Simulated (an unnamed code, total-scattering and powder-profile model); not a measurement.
# Reading a pair distribution function

The sample is crystalline Ni3RhC. G(r) = 4πr[ρ(r) − ρ₀] is calculated in real space: each pair gives a Gaussian of variance (Ui + Uj)(1 − δ₂/r² + Qbroad²r²) and weight bi bj/⟨b⟩², damped by exp(−(Qdamp r)²/2) and cut at Qmax. Settings: X-ray weights (bi = Z), Uiso Rh 0.0062, Ni 0.0075, C 0.0087 Å², Qmax 30 Å⁻¹, Qdamp 0.06 Å⁻¹, Qbroad 0.017 Å⁻¹, δ₂ 0 Å², r up to 15.0 Å.

```csv
r (Å),G (Å⁻²)
1.00,-1.21
1.20,-1.44
1.40,-1.68
1.60,-1.82
1.80,-1.36
2.00,-1.85
2.20,-2.58
2.40,-0.70
2.60,12.75
2.80,3.63
3.00,-3.19
3.20,-2.66
3.40,-3.43
3.60,-0.93
3.80,1.10
4.00,-3.55
4.20,-3.18
4.40,1.66
4.60,13.20
4.80,-2.32
5.00,-5.22
5.20,0.94
5.40,-0.36
5.60,-4.14
5.80,3.46
6.00,4.26
6.20,-4.17
6.40,-2.77
6.60,-4.11
6.80,0.17
7.00,15.76
7.20,-2.70
7.40,-5.44
7.60,-5.04
7.80,1.67
8.20,-2.05
8.40,1.55
8.60,-2.92
8.80,-0.43
9.00,-4.02
9.20,0.00
9.40,6.11
9.60,10.80
9.80,-6.93
10.00,-6.12
10.20,4.70
10.40,-3.41
10.60,-5.33
10.80,1.02
11.00,1.71
11.20,0.04
11.40,3.62
11.60,4.65
11.80,-2.27
12.00,0.25
12.20,-0.22
12.40,-2.82
12.60,-0.12
12.80,-4.42
13.00,-4.91
13.20,7.20
13.40,-0.39
13.60,3.20
13.80,7.13
14.00,0.48
14.20,-4.59
14.40,-7.80
14.60,0.19
14.80,1.23
15.00,-3.46
```

Q: Which pairs make the first peaks, at what distances and how many?

| maximum (Å) | G (Å⁻²) | heaviest pairs near it |
| --- | --- | --- |
| 2.64 | 13.7 | Rh–Ni 2.642 Å, 12 per Rh on average; Ni–Ni 2.642 Å, 8 per Ni on average |
| 3.73 | 2.1 | Ni–Ni 3.736 Å, 6 per Ni on average; Rh–Rh 3.736 Å, 6 per Rh on average |

Weights bi bj/⟨b⟩² an atom pair: Rh–Rh 2.78, Rh–Ni 1.73, Rh–C 0.37, Ni–Ni 1.08, Ni–C 0.23, C–C 0.05.

Further pairs under 3.3 Å, not among the heaviest above: Ni–C 1.868 Å, 2 per Ni; Rh–C 3.235 Å, 8 per Rh.

Below the shortest distance G follows −4πρ₀r with ρ₀ = 0.0959 Å⁻³, a slope of -1.205 Å⁻³. The cut at Qmax adds ripples of period 2π/Qmax = 0.21 Å.

The structure:

Space group Pm-3m (no. 221), a = 3.7360 Å.

```
site  atom    x    y    z
  1b    Rh  1/2  1/2  1/2
  3d    Ni    0    0  1/2
  1a     C    0    0    0
```

The structure is made up (other elements in a known structure type) and was relaxed with DFT (PBEsol) in that symmetry; it need not be stable.

Measured cost: 23 s on 4 threads of Intel Xeon Platinum 8488C (Sapphire Rapids), shared host (unnamed code, cell relaxation, PBEsol, spin-polarised, Ni3RhC, 5 atoms, k-mesh 8×8×8, cutoff 420 eV).

[Logs are printed without paths, hosts, clocks, repeated set-up lines and the standing remarks that a program may print on its own settings, such as how far it seeks lower states.]

[A formula made up here can match a known compound.]
